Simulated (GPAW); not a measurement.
Entries from a set of simulations; values are calculated unless marked as measured.

```cif
data_tibr2
_symmetry_space_group_name_H-M 'P 1'
_symmetry_Int_Tables_number 1
_cell_length_a 3.4665
_cell_length_b 3.4665
_cell_length_c 21.3908
_cell_angle_alpha 90.000
_cell_angle_beta 90.000
_cell_angle_gamma 120.000
_cell_volume 222.61
loop_
_atom_site_label
_atom_site_type_symbol
_atom_site_fract_x
_atom_site_fract_y
_atom_site_fract_z
_atom_site_occupancy
Br1 Br 0.33333 0.66667 0.42074 1
Ti2 Ti 0.00000 0.00000 0.50000 1
Br3 Br 0.33333 0.66667 0.57926 1
_calc_subject '2H-TiBr2 monolayer: simulated STM images'
_calc_method 'GPAW, PAW setups; slab in vacuum (and 1 further level or step)'
_calc_program 'GPAW 26.7.0'
_calc_settings_of_one_run 'mode pw, cutoff 400 eV, PBE, k mesh (9, 9), fermi-dirac smearing, smearing width 0.05 eV, nbands 160, dipole on, probe 6.8 Å, height 4 Å, vac 9 Å, STM (-2, -1, 1.5) V'
_calc_cost '2 runs, 4.1 min in all on 1 thread of Intel Xeon Platinum 8375C at 2.90GHz (Ice Lake), shared host (the runs of this entry)'
_calc_notes 'This run has no spin polarisation, although Ti can carry a moment. The images are of Tersoff-Hamann type: an s-wave tip, no tip-sample forces, heights closer than in a microscope. The layer’s cell and atoms come from the relaxation; spin-orbit coupling and temperature are left out.'
_calc_work_function_upper_and_lower_face_fermi_level_placed_in_the_gap_by_the_smearing '3.540 and 3.545 eV'
_calc_ionisation_energy_from_the_upper_face_highest_filled_level_on_the_mesh '3.89 eV'
_calc_electron_affinity_from_the_upper_face_lowest_empty_kohn_sham_level_on_the_mesh '3.10 eV'
_calc_dipole_along_the_normal '2.7e-4 e Å'
_calc_corrugation_at_minus_2_v '0.164 Å'
_calc_corrugation_at_minus_1_v '0.152 Å'
_calc_corrugation_at_1p5_v '0.0393 Å'
```

[Logs are printed without paths, hosts, clocks, repeated set-up lines and the standing remarks that a program may print on its own settings, such as how far it seeks lower states.]

[Hosts, paths, dates, database ids (printed as entryN), source tags and the programs' standing remarks are cut or masked in the printed files.]
